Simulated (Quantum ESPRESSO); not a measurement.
## Carriers in K3SeF (invented, antiperovskite type)

Aim: where do the bands of K3SeF (invented, antiperovskite type) have their extrema, how heavy are electrons and holes, and what Seebeck coefficient follows?

Calculated with Quantum ESPRESSO 7.5; DFT PBE, scalar-relativistic, plane waves, GBRV ultrasoft pseudopotentials.

## (1) Set-up

The structure is cubic, space group Pm-3m (No. 221). The conventional cell has a = 6.720 Å, b = 6.720 Å, c = 6.720 Å, α = 90.00°, β = 90.00°, γ = 90.00°. Nearest to F lie 12 K at 4.75 Å. Nearest to Se lie 6 K at 3.36 Å. Nearest to K lie 2 Se at 3.36 Å. Farther neighbours and most contacts between anions are not listed.

## (2) A first look on a coarse mesh

A cheap first run: it tells metal from semiconductor and sets the mesh and the occupations of what follows.

probe.in reads:

```
&CONTROL
  calculation = 'scf'
  prefix      = 'x'
  outdir      = './tmp'
  pseudo_dir  = './pseudo'
  tprnfor     = .true.
  tstress     = .true.
  verbosity   = 'high'
/
&SYSTEM
  ibrav       = 0
  nat         = 5
  ntyp        = 3
  ecutwfc     = 45.0
  ecutrho     = 270.0
  occupations = 'smearing'
  smearing    = 'gaussian'
  degauss     = 0.01
/
&ELECTRONS
  conv_thr         = 1.0d-07
  mixing_beta      = 0.7
  electron_maxstep = 100
/
ATOMIC_SPECIES
 F      18.9984  F.upf
 Se     78.9710  Se.upf
 K      39.0983  K.upf
CELL_PARAMETERS angstrom
     6.720000000    0.000000000    0.000000000
     0.000000000    6.720000000    0.000000000
     0.000000000    0.000000000    6.720000000
ATOMIC_POSITIONS crystal
 F      0.000000000   0.000000000   0.000000000
 Se     0.500000000   0.500000000   0.500000000
 K      0.500000000   0.500000000   0.000000000
 K      0.500000000   0.000000000   0.500000000
 K      0.000000000   0.500000000   0.500000000
K_POINTS automatic
 4 4 4 0 0 0
```

On the command line:

```
OMP_NUM_THREADS=1 mpirun -n 4 pw.x -nk 4 -in probe.in > probe.out
```

Output:

```text
Program PWSCF v.7.5

     This program is part of the open-source Quantum ESPRESSO suite
     for quantum simulation of materials; please cite
         "P. Giannozzi et al., J. Phys.:Condens. Matter 21 395502 (2009);
         "P. Giannozzi et al., J. Phys.:Condens. Matter 29 465901 (2017);
         "P. Giannozzi et al., J. Chem. Phys. 152 154105 (2020);
     in publications or presentations arising from this work. More details at

     Message from routine setup:
     using ibrav=0 with symmetry is DISCOURAGED, use correct ibrav instead

     G-vector sticks info
     --------------------
     sticks:   dense  smooth     PW     G-vecs:    dense   smooth      PW
     Sum        3457    2313    665               153411    83599   12557

     Using Slab Decomposition

     bravais-lattice index     =            0
     lattice parameter (alat)  =      12.6990  a.u.
     unit-cell volume          =    2047.8796 (a.u.)^3
     number of atoms/cell      =            5
     number of atomic types    =            3
     number of electrons       =        40.00
     number of Kohn-Sham states=           24
     kinetic-energy cutoff     =      45.0000  Ry
     charge density cutoff     =     270.0000  Ry
     scf convergence threshold =      1.0E-07
     mixing beta               =       0.7000
     number of iterations used =            8  plain     mixing
     Exchange-correlation=  SLA  PW   PBX  PBC
                           (   1   4   3   4   0   0   0)

     celldm(1)=  12.698960  celldm(2)=   0.000000  celldm(3)=   0.000000
     celldm(4)=   0.000000  celldm(5)=   0.000000  celldm(6)=   0.000000

     crystal axes: (cart. coord. in units of alat)
               a(1) = (   1.000000   0.000000   0.000000 )
               a(2) = (   0.000000   1.000000   0.000000 )
               a(3) = (   0.000000   0.000000   1.000000 )

     reciprocal axes: (cart. coord. in units 2 pi/alat)
               b(1) = (  1.000000  0.000000  0.000000 )
               b(2) = (  0.000000  1.000000  0.000000 )
               b(3) = (  0.000000  0.000000  1.000000 )

     PseudoPot. # 1 for F  read from file:
     ./pseudo/F.upf
     Pseudo is Ultrasoft, Zval =  7.0
     Using radial grid of  799 points,  4 beta functions with:
                l(1) =   0
                l(2) =   0
                l(3) =   1
                l(4) =   1
     Q(r) pseudized with  8 coefficients,  rinner =    0.950   0.950   0.950

     PseudoPot. # 2 for Se read from file:
     ./pseudo/Se.upf
     Pseudo is Ultrasoft + core correction, Zval =  6.0
     Using radial grid of  877 points,  6 beta functions with:
                l(1) =   0
                l(2) =   0
                l(3) =   1
                l(4) =   1
                l(5) =   2
                l(6) =   2
     Q(r) pseudized with  8 coefficients,  rinner =    1.300   1.300   1.300
                                                       1.300   1.300

     PseudoPot. # 3 for K  read from file:
     ./pseudo/K.upf
     Pseudo is Ultrasoft + core correction, Zval =  9.0
     Using radial grid of  841 points,  6 beta functions with:
                l(1) =   0
                l(2) =   0
                l(3) =   1
                l(4) =   1
                l(5) =   2
                l(6) =   2
     Q(r) pseudized with  6 coefficients,  rinner =    1.500   1.500   1.500
                                                       1.500   1.500

     atomic species   valence    mass     pseudopotential
     F                 7.00    18.99840     F ( 1.00)
     Se                6.00    78.97100     Se( 1.00)
     K                 9.00    39.09830     K ( 1.00)

     48 Sym. Ops., with inversion, found

                                    s                        frac. trans.

      isym =  1     identity

 cryst.   s( 1) = (     1          0          0      )
                  (     0          1          0      )
                  (     0          0          1      )

 cart.    s( 1) = (  1.0000000  0.0000000  0.0000000 )
                  (  0.0000000  1.0000000  0.0000000 )
                  (  0.0000000  0.0000000  1.0000000 )

      isym =  2     180 deg rotation - cart. axis [0,0,1]

 cryst.   s( 2) = (    -1          0          0      )
                  (     0         -1          0      )
                  (     0          0          1      )

 cart.    s( 2) = ( -1.0000000  0.0000000  0.0000000 )
                  (  0.0000000 -1.0000000  0.0000000 )
                  (  0.0000000  0.0000000  1.0000000 )

      isym =  3     180 deg rotation - cart. axis [0,1,0]

 cryst.   s( 3) = (    -1          0          0      )
                  (     0          1          0      )
                  (     0          0         -1      )

 cart.    s( 3) = ( -1.0000000  0.0000000  0.0000000 )
                  (  0.0000000  1.0000000  0.0000000 )
                  (  0.0000000  0.0000000 -1.0000000 )

      isym =  4     180 deg rotation - cart. axis [1,0,0]

 cryst.   s( 4) = (     1          0          0      )
                  (     0         -1          0      )
                  (     0          0         -1      )

 cart.    s( 4) = (  1.0000000  0.0000000  0.0000000 )
                  (  0.0000000 -1.0000000  0.0000000 )
                  (  0.0000000  0.0000000 -1.0000000 )

      isym =  5     180 deg rotation - cart. axis [1,1,0]

 cryst.   s( 5) = (     0          1          0      )
[...]
cart.    s( 5) = (  0.0000000  1.0000000  0.0000000 )
[...]
isym =  6     180 deg rotation - cart. axis [1,-1,0]

 cryst.   s( 6) = (     0         -1          0      )
[...]
cart.    s( 6) = (  0.0000000 -1.0000000  0.0000000 )
[...]
isym =  7      90 deg rotation - cart. axis [0,0,-1]

 cryst.   s( 7) = (     0         -1          0      )
[...]
cart.    s( 7) = (  0.0000000  1.0000000  0.0000000 )
[...]
isym =  8      90 deg rotation - cart. axis [0,0,1]

 cryst.   s( 8) = (     0          1          0      )
[...]
cart.    s( 8) = (  0.0000000 -1.0000000  0.0000000 )
[...]
isym =  9     180 deg rotation - cart. axis [1,0,1]

 cryst.   s( 9) = (     0          0          1      )
[...]
cart.    s( 9) = (  0.0000000  0.0000000  1.0000000 )
[...]
isym = 10     180 deg rotation - cart. axis [-1,0,1]

 cryst.   s(10) = (     0          0         -1      )
[...]
cart.    s(10) = (  0.0000000  0.0000000 -1.0000000 )
[...]
-30.9695 -30.9671 -30.9667 -18.9352 -14.5026 -14.5022 -14.5022 -14.4965
   -14.4965 -14.4959 -14.3346 -14.3264 -14.3264 -10.6642  -0.9423  -0.7338
    -0.7338  -0.6390  -0.6032  -0.6032   1.4517   3.1827   3.7295   4.1805

     occupation numbers
     1.0000   1.0000   1.0000   1.0000   1.0000   1.0000   1.0000   1.0000
     1.0000   1.0000   1.0000   1.0000   1.0000   1.0000   1.0000   1.0000
     1.0000   1.0000   1.0000   1.0000   0.0000   0.0000   0.0000   0.0000

          k = 0.0000 0.0000-0.5000 ( 10436 PWs)   bands (ev):

   -30.9688 -30.9677 -30.9667 -18.9352 -14.5016 -14.4997 -14.4997 -14.4984
   -14.4984 -14.4961 -14.3434 -14.3270 -14.3270 -10.6384  -1.1352  -0.7264
    -0.7264  -0.6640  -0.6228  -0.6228   2.0255   2.5128   4.3400   4.6274

     occupation numbers
     1.0000   1.0000   1.0000   1.0000   1.0000   1.0000   1.0000   1.0000
[...]
k = 0.0000 0.2500 0.2500 ( 10435 PWs)   bands (ev):

[...]
occupation numbers
[...]
k = 0.0000 0.2500-0.5000 ( 10468 PWs)   bands (ev):

[...]
occupation numbers
[...]
k = 0.0000-0.5000-0.5000 ( 10488 PWs)   bands (ev):

[...]
occupation numbers
[...]
k = 0.2500 0.2500 0.2500 ( 10486 PWs)   bands (ev):

[...]
occupation numbers
[...]
k = 0.2500 0.2500-0.5000 ( 10418 PWs)   bands (ev):

[...]
occupation numbers
[...]
k = 0.2500-0.5000-0.5000 ( 10404 PWs)   bands (ev):

[...]
occupation numbers
[...]
1.0000   1.0000   1.0000   1.0000   1.0000   1.0000   1.0000   1.0000
     1.0000   1.0000   1.0000   1.0000   0.0000   0.0000   0.0000   0.0000

          k =-0.5000-0.5000-0.5000 ( 10432 PWs)   bands (ev):

   -30.9677 -30.9677 -30.9677 -18.9351 -14.5138 -14.5138 -14.5138 -14.4835
   -14.4835 -14.4835 -14.4162 -14.3054 -14.3054 -10.5383  -1.1509  -1.1509
    -1.1509  -0.6414  -0.6414  -0.6414   3.5087   3.5087   3.5087   3.8937

     occupation numbers
     1.0000   1.0000   1.0000   1.0000   1.0000   1.0000   1.0000   1.0000
     1.0000   1.0000   1.0000   1.0000   1.0000   1.0000   1.0000   1.0000
     1.0000   1.0000   1.0000   1.0000   0.0000   0.0000   0.0000   0.0000

     the Fermi energy is     0.4543 ev

!    total energy              =    -263.47793091 Ry
     estimated scf accuracy    <       0.00000004 Ry
     smearing contrib. (-TS)   =      -0.00000000 Ry
     internal energy E=F+TS    =    -263.47793091 Ry

     The total energy is F=E-TS. E is the sum of the following terms:
     one-electron contribution =    -167.80674056 Ry
     hartree contribution      =      91.16051675 Ry
     xc contribution           =     -66.16222565 Ry
     ewald contribution        =    -120.66948146 Ry

     convergence has been achieved in  11 iterations

     Forces acting on atoms (cartesian axes, Ry/au):

     atom    1 type  1   force =     0.00000000    0.00000000    0.00000000
     atom    2 type  2   force =     0.00000000    0.00000000    0.00000000
     atom    3 type  3   force =     0.00000000    0.00000000    0.00000000
     atom    4 type  3   force =     0.00000000    0.00000000    0.00000000
     atom    5 type  3   force =     0.00000000    0.00000000    0.00000000
     The non-local contrib.  to forces
     atom    1 type  1   force =     0.00000000    0.00000000    0.00000000
     atom    2 type  2   force =     0.00000000    0.00000000    0.00000000
     atom    3 type  3   force =     0.00000000    0.00000000    0.00000000
     atom    4 type  3   force =     0.00000000    0.00000000    0.00000000
     atom    5 type  3   force =     0.00000000    0.00000000    0.00000000
     The ionic contribution  to forces
     atom    1 type  1   force =    -0.00000000   -0.00000000   -0.00000000
     atom    2 type  2   force =     0.00000000    0.00000000    0.00000000
     atom    3 type  3   force =     0.00000000    0.00000000   -0.00000000
     atom    4 type  3   force =     0.00000000   -0.00000000    0.00000000
     atom    5 type  3   force =    -0.00000000    0.00000000    0.00000000
     The local contribution  to forces
     atom    1 type  1   force =     0.00000000    0.00000000    0.00000000
[...]
The core correction contribution to forces
[...]
The Hubbard contrib.    to forces
[...]
atom    3 type  3   force =     0.00000000    0.00000000    0.00000000
     atom    4 type  3   force =     0.00000000    0.00000000    0.00000000
     atom    5 type  3   force =     0.00000000    0.00000000    0.00000000
     The SCF correction term to forces
     atom    1 type  1   force =     0.00000000    0.00000000    0.00000000
     atom    2 type  2   force =     0.00000000   -0.00000000   -0.00000000
     atom    3 type  3   force =     0.00000000    0.00000000    0.00000000
     atom    4 type  3   force =     0.00000000   -0.00000000    0.00000000
     atom    5 type  3   force =     0.00000000   -0.00000000    0.00000000

     Total force =     0.000000     Total SCF correction =     0.000000

     Computing stress (Cartesian axis) and pressure

          total   stress  (Ry/bohr**3)                   (kbar)     P=      -16.60
  -0.00011284   0.00000000   0.00000000          -16.60        0.00        0.00
   0.00000000  -0.00011284   0.00000000            0.00      -16.60        0.00
   0.00000000   0.00000000  -0.00011284            0.00        0.00      -16.60

     kinetic stress (kbar)   3789.41      0.00      0.00
                                0.00   3789.41      0.00
                                0.00      0.00   3789.41

     local   stress (kbar)  -4077.68     -0.00      0.00
                               -0.00  -4077.68     -0.00
                                0.00     -0.00  -4077.68

     nonloc. stress (kbar)   1953.27      0.00      0.00
                                0.00   1953.27      0.00
                                0.00      0.00   1953.27

     hartree stress (kbar)   2182.77      0.00      0.00
                                0.00   2182.77      0.00
                                0.00      0.00   2182.77

     exc-cor stress (kbar)    917.82      0.00      0.00
                                0.00    917.82      0.00
                                0.00      0.00    917.82

     corecor stress (kbar)  -1892.84     -0.00      0.00
                               -0.00  -1892.84     -0.00
                                0.00     -0.00  -1892.84

     ewald   stress (kbar)  -2889.35      0.00     -0.00
                                0.00  -2889.35     -0.00
                               -0.00     -0.00  -2889.35

     hubbard stress (kbar)      0.00      0.00      0.00
                                0.00      0.00      0.00
                                0.00      0.00      0.00

     DFT-D   stress (kbar)      0.00      0.00      0.00
[...]
XDM     stress (kbar)      0.00      0.00      0.00
[...]
dft-nl  stress (kbar)      0.00      0.00      0.00
                                0.00      0.00      0.00
                                0.00      0.00      0.00

     TS-vdW  stress (kbar)      0.00      0.00      0.00
                                0.00      0.00      0.00
                                0.00      0.00      0.00

     MDB     stress (kbar)      0.00      0.00      0.00
                                0.00      0.00      0.00
                                0.00      0.00      0.00

     3D-RISM stress (kbar)      0.00      0.00      0.00
                                0.00      0.00      0.00
                                0.00      0.00      0.00

     Writing all to output data dir ./tmp/x.save/ :
     XML data file, charge density, pseudopotentials, collected wavefunctions

   JOB DONE.
```

Run time: 22 s. Hardware: 4 MPI ranks of AMD EPYC 9R14 (Zen 4), shared host; peak memory 0.3 GiB; 87 s of CPU time.

Numbers from this step:

* free energy: -3584.7999 eV
* energy per atom: -716.9600 eV
* volume per atom: 60.69 Å³
* pressure: -1.660 GPa
* gap on the ground-state mesh: 1.697 eV

The cell starts stretched (-1.7 GPa), and the mesh shows a gap of 1.70 eV.

(Part 1 of 5 ends here.)

[Launcher and loader lines and one remark on files are left out of these logs.]

[Logs are printed without paths, hosts, clocks, repeated set-up lines and the standing remarks that a program may print on its own settings, such as how far it seeks lower states.]

[Hosts, paths, dates, database ids (printed as entryN), source tags and the programs' standing remarks are cut or masked in the printed files.]
